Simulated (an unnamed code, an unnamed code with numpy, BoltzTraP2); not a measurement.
# Band extrema and thermoelectric coefficients of NaTlF2 (invented, CuAu-ordered zincblende type), part 4 of 4

Aim: where do the bands of NaTlF2 (invented, CuAu-ordered zincblende type) have their extrema, how heavy are electrons and holes, and what Seebeck coefficient follows?

unnamed code; DFT LDA, scalar-relativistic, plane waves, PAW.

So far, gap on the ground-state mesh (eV): step 2 (a first look on a coarse mesh) 1.58; step 3 (rough relaxation) 2.32; step 4 (relaxation) 2.19; step 5 (tight relaxation) 2.16; step 7 (curvature at the band edges) 2.16.

### 9. The same bands in BoltzTraP2

BoltzTraP2 reads the same dense bands, as an independent check.

This step: DFT LDA, scalar-relativistic, plane waves, PAW; rigid bands, constant relaxation time (BoltzTraP2 26.3.1).

The run is started by

```console
$ btp2 -vv -n 2 interpolate -m 5 -e -0.11 -E 0.11 boltztrap.boltztrap
$ btp2 -vv -n 2 integrate interpolation.bt2 200:900:200
```

Numbers of over 12 decimals in the logs are rounded to 6 here.

Log:

```text
[... loader messages cut ...]
INFO    │ successfully loaded a VASP calculation
INFO    │ Fermi energy: 0.165394
INFO    │ Number of independent second-order linear response tensors: 2
INFO    │ Nvalence (before BANDANA) = 36.0
INFO    │ BANDANA output
INFO    │ 17 0.044626 0.125638 True
INFO    │ 18 0.205151 0.289363 True
INFO    │ 19 0.242255 0.414653 True
INFO    │ Nvalence (after BANDANA chops off low and high lying bands) = 2.0
INFO    │ there are 270 irreducible k points in the input
INFO    │ 1350 irreducible k points have been requested
INFO    │ 16 unique rotations
INFO    │ 21600 total k points in the sphere
INFO    │ 1615 irreducible k points have been generated
INFO    │ the interpolation took 0.228 s
INFO    │ about to save the results to <dir>
INFO    │ saving the results took 0.0352 s
INFO    │ successfully loaded a BT2 calculation
INFO    │ Fermi energy: 0.165394
INFO    │ sucessfully loaded interpolation.bt2
INFO    │ rebuilding the bands took 0.155 s
INFO    │ computing the DOS took 0.0571 s
INFO    │ smoothing the DOS took 0.000791 s
INFO    │ Temperatures: [200. 400. 600. 800.]
INFO    │ Fermi level from DFT: 0.165394
INFO    │ Refined Fermi level: 0.165365
INFO    │ Intrinsic chemical potential for each T: [0.16536516 0.16536516 0.16536516 0.16536516]
INFO    │ Chemical potentials: [0.06788756 0.06820405 0.06852053 ... 0.39101946 0.39133594 0.39165243]
INFO    │ computing the FD moments took 0.426 s
INFO    │ trace output file: interpolation.trace
INFO    │ conductivity/seebeck output file: interpolation.condtens
INFO    │ Hall coefficient output file: interpolation.halltens
INFO    │ JSON output file: interpolation.btj
```

Elapsed: 4.1 s, on 2 threads of Arm Neoverse V2, shared host; peak memory 0.49 GiB.

Resolved: 1.6 or more steps of the interpolation mesh to the thermal or Fermi wavevector, and some 400 points in the thermal shell; interpolated between the rows of .condtens and .halltens to the stated doping; y agrees with x. Transport, by row, the first 40 of 48 rows:

```
T (K)  doping (cm^-3, + holes)  mu - E_VBM (eV)  S x (uV/K)  S z (uV/K)  sigma/tau x (1/(Ω m s))  sigma/tau z (1/(Ω m s))  kappa_e/tau x (W/(m K s))  kappa_e/tau z (W/(m K s))  R_H xyz, B along z (cm³/C)  resolved by the mesh
  200                 -1.00e21            2.359       -28.4       -11.9                  5.58e19                  5.48e18                    2.69e14                    2.44e13                    -0.00359                    no
  200                 -3.00e20            2.255       -70.3       -64.2                  1.60e19                  2.56e18                    8.43e13                    1.04e13                     -0.0128                    no
  200                 -1.00e20            2.204      -140.6      -129.5                  5.94e18                  9.36e17                    2.13e13                    3.60e12                     -0.0326                    no
  200                 -3.00e19             2.17      -231.2      -220.4                  1.68e18                  2.86e17                    6.85e12                    1.03e12                      -0.119                    no
  200                 -1.00e19            2.147      -312.9      -311.9                  5.69e17                  9.52e16                    2.42e12                    3.31e11                      -0.351                    no
  200                 -1.00e18            2.105      -503.8      -509.1                  5.82e16                  9.49e15                    2.49e11                    3.24e10                       -3.41                    no
  200                  1.00e18           0.0561       494.3       474.3                  3.16e16                  5.47e15                    1.23e11                    1.78e10                        6.45                   yes
  200                  1.00e19           0.0142       299.1       279.8                  3.17e17                  5.37e16                    1.25e12                    1.77e11                       0.642                   yes
  200                  3.00e19          -0.0096       211.1       192.2                  9.50e17                  1.56e17                    3.86e12                    5.20e11                       0.213                   yes
  200                  1.00e20          -0.0452       128.5       105.4                  3.12e18                  4.68e17                    1.36e13                    1.63e12                      0.0633                    no
  200                  3.00e20          -0.0972        76.9        34.9                  9.01e18                  1.01e18                    4.01e13                    3.74e12                      0.0209                    no
  200                  1.00e21          -0.2016        32.3        -6.6                  2.66e19                  1.11e18                    1.25e14                    5.33e12                     0.00619                   yes
  400                 -1.00e21            2.354       -73.5       -36.5                  5.57e19                  5.12e18                    5.02e14                    4.32e13                    -0.00359                    no
  400                 -3.00e20            2.243      -141.5      -110.5                  1.68e19                  2.28e18                    1.46e14                    1.51e13                     -0.0119                    no
  400                 -1.00e20            2.181      -217.7      -194.9                  5.69e18                  8.38e17                    4.61e13                    5.17e12                     -0.0349                   yes
  400                 -3.00e19            2.131      -315.3      -294.5                  1.71e18                  2.59e17                    1.34e13                    1.55e12                      -0.116                   yes
  400                 -1.00e19             2.09      -407.9        -388                  5.70e17                  8.70e16                    4.45e12                    5.14e11                      -0.348                   yes
  400                 -1.00e18             2.01      -605.2      -585.9                  5.70e16                  8.73e15                    4.43e11                    5.13e10                       -3.48                   yes
  400                  1.00e18           0.1499       593.7       548.9                  3.05e16                  4.12e15                    2.29e11                    1.82e10                        6.35                   yes
  400                  1.00e19           0.0692       396.5       351.2                  3.04e17                  4.07e16                    2.30e12                    1.80e11                       0.635                   yes
  400                  3.00e19           0.0284       304.4       257.8                  9.10e17                  1.19e17                    6.91e12                    5.32e11                       0.211                   yes
  400                  1.00e20          -0.0228         209       157.9                  2.99e18                  3.58e17                    2.31e13                    1.66e12                      0.0632                   yes
  400                  3.00e20          -0.0851       132.3        70.7                  8.68e18                  8.04e17                    6.80e13                    4.24e12                      0.0209                   yes
  400                  1.00e21          -0.1986        60.8        -4.7                  2.60e19                  1.08e18                    2.18e14                    8.43e12                     0.00618                   yes
  600                 -1.00e21            2.346      -105.1       -67.6                  5.55e19                  4.84e18                    6.90e14                    6.34e13                    -0.00358                   yes
  600                 -3.00e20            2.224      -185.7        -146                  1.69e19                  2.00e18                    2.01e14                    1.89e13                     -0.0118                    no
  600                 -1.00e20            2.148      -270.6      -234.5                  5.64e18                  7.32e17                    6.59e13                    6.28e12                     -0.0353                   yes
  600                 -3.00e19            2.078      -370.7      -336.2                  1.70e18                  2.26e17                    1.96e13                    1.88e12                      -0.117                   yes
  600                 -1.00e19            2.019      -464.2      -430.2                  5.66e17                  7.61e16                    6.50e12                    6.26e11                      -0.352                   yes
  600                 -1.00e18            1.899      -662.1      -628.3                  5.66e16                  7.63e15                    6.48e11                    6.23e10                       -3.51                   yes
  600                  1.00e18           0.2594       647.5       585.5                  2.90e16                  3.05e15                    2.96e11                    1.55e10                        6.33                   yes
  600                  1.00e19           0.1393       449.6       387.2                  2.90e17                  3.02e16                    2.97e12                    1.54e11                       0.633                   yes
  600                  3.00e19           0.0803       356.1       292.9                  8.67e17                  8.83e16                    8.90e12                    4.56e11                       0.211                   yes
  600                  1.00e20           0.0106       256.2       190.2                  2.86e18                  2.70e17                    2.96e13                    1.46e12                      0.0631                   yes
  600                  3.00e20          -0.0661       170.3        98.1                  8.33e18                  6.39e17                    8.77e13                    3.92e12                      0.0209                   yes
  600                  1.00e21          -0.1921        85.9         6.4                  2.52e19                  9.98e17                    2.90e14                    9.11e12                      0.0062                   yes
  800                 -1.00e21            2.335      -129.9      -100.4                  5.51e19                  4.66e18                    8.65e14                    8.70e13                    -0.00358                   yes
  800                 -3.00e20            2.198      -218.3      -178.6                  1.68e19                  1.79e18                    2.52e14                    2.46e13                     -0.0119                   yes
  800                 -1.00e20            2.106      -307.1      -267.6                  5.60e18                  6.44e17                    8.32e13                    8.03e12                     -0.0355                   yes
  800                 -3.00e19            2.017      -408.6      -369.5                  1.68e18                  1.99e17                    2.49e13                    2.39e12                      -0.118                   yes
```

Where its mesh resolves the carriers it lies within 1 µV/K of the own sums, in the mean over directions.

### 10. Transport again, with the gap or the interpolation changed

Another number of star functions tests whether the interpolation has settled.

This step: DFT LDA, scalar-relativistic, plane waves, PAW (unnamed code with numpy post-processing).

Mean of the diagonal. The Seebeck coefficient by n-type doping:

```
n-type doping (cm^-3)  300 K (μV/K)  600 K (μV/K)  900 K (μV/K)
               1.0e17          -760          -849          -902
               1.0e18          -562          -651          -703
               3.0e18          -467          -556          -609
               1.0e19          -365          -453          -505
               3.0e19          -273          -359          -411
               1.0e20          -178          -259          -309
               3.0e20          -104          -172          -219
               1.0e21         -47.3         -92.8          -133
```

Mean of the diagonal. The Seebeck coefficient by p-type doping:

| p-type doping (cm^-3) | 300 K (μV/K) | 600 K (μV/K) | 900 K (μV/K) |
| --- | --- | --- | --- |
| 1.0e17 | 741 | 825 | 868 |
| 1.0e18 | 543 | 627 | 670 |
| 3.0e18 | 449 | 532 | 575 |
| 1.0e19 | 346 | 429 | 472 |
| 3.0e19 | 255 | 335 | 377 |
| 1.0e20 | 162 | 234 | 274 |
| 3.0e20 | 89 | 146 | 183 |
| 1.0e21 | 28 | 59.2 | 87.5 |

Settings: bands on 16×16×10 points, 3937 star functions (12 a point), sums on 121×121×77; no shift of the gap.

For p-type 1e18 cm⁻³ at 900 K the Seebeck coefficient goes from 670 to 670 µV/K.

### 11. Summary of results

```json
{
  "gap": "2.164 eV, indirect",
  "valence-band maximum": "A",
  "conduction-band minimum": "X",
  "electron masses (mₑ)": "0.294, 1.48, 2.67",
  "electron valleys": "2",
  "hole masses (mₑ)": "0.823, 0.823, 4.12",
  "Seebeck coefficient at 300 K, n-type 1e19 cm⁻³ (x, y, z)": "-369, -369, -355 µV/K",
  "Seebeck coefficient at 300 K, p-type 1e19 cm⁻³ (x, y, z)": "357, 357, 325 µV/K"
}
```

**Reading.** NaTlF2 (invented, CuAu-ordered zincblende type) has an indirect gap of 2.16 eV at this level, from A to X, with conductivity masses of 0.67 mₑ (from the curvature) for electrons and 1.1 mₑ for holes. The conduction valley is strongly anisotropic: its heaviest mass is 9.1 times its lightest. At 1e20 cm⁻³ and 300 K the power factor over τ is larger for electrons, by a factor of 2.1; equal relaxation times are assumed, which favours heavy bands. BoltzTraP2 and the finer own interpolation differ by 0 µV/K in the median over 11 shared points, 0 at most. Between 1e17 and 1e18 cm⁻³ the Seebeck coefficient of holes falls by 198 µV/K, the (k/e) ln 10 = 198 µV/K a decade of a non-degenerate gas. Semilocal functionals usually give gaps that are too small, and light masses that are too light along with them. Spin–orbit coupling is left out, which can shift and split bands of the heavier elements. The structure was built on a prototype and is not known to exist; its stability against other structures was not tested. Heavy hole masses rest on level differences of a few meV, which the changing plane-wave count disturbs at this cutoff; they can be off by a quarter.

[Launcher and loader lines and one remark on files are left out of these logs.]

[Logs are printed without paths, hosts, clocks, repeated set-up lines and the standing remarks that a program may print on its own settings, such as how far it seeks lower states.]

[Hosts, paths, dates, database ids (printed as entryN), source tags and the programs' standing remarks are cut or masked in the printed files.]
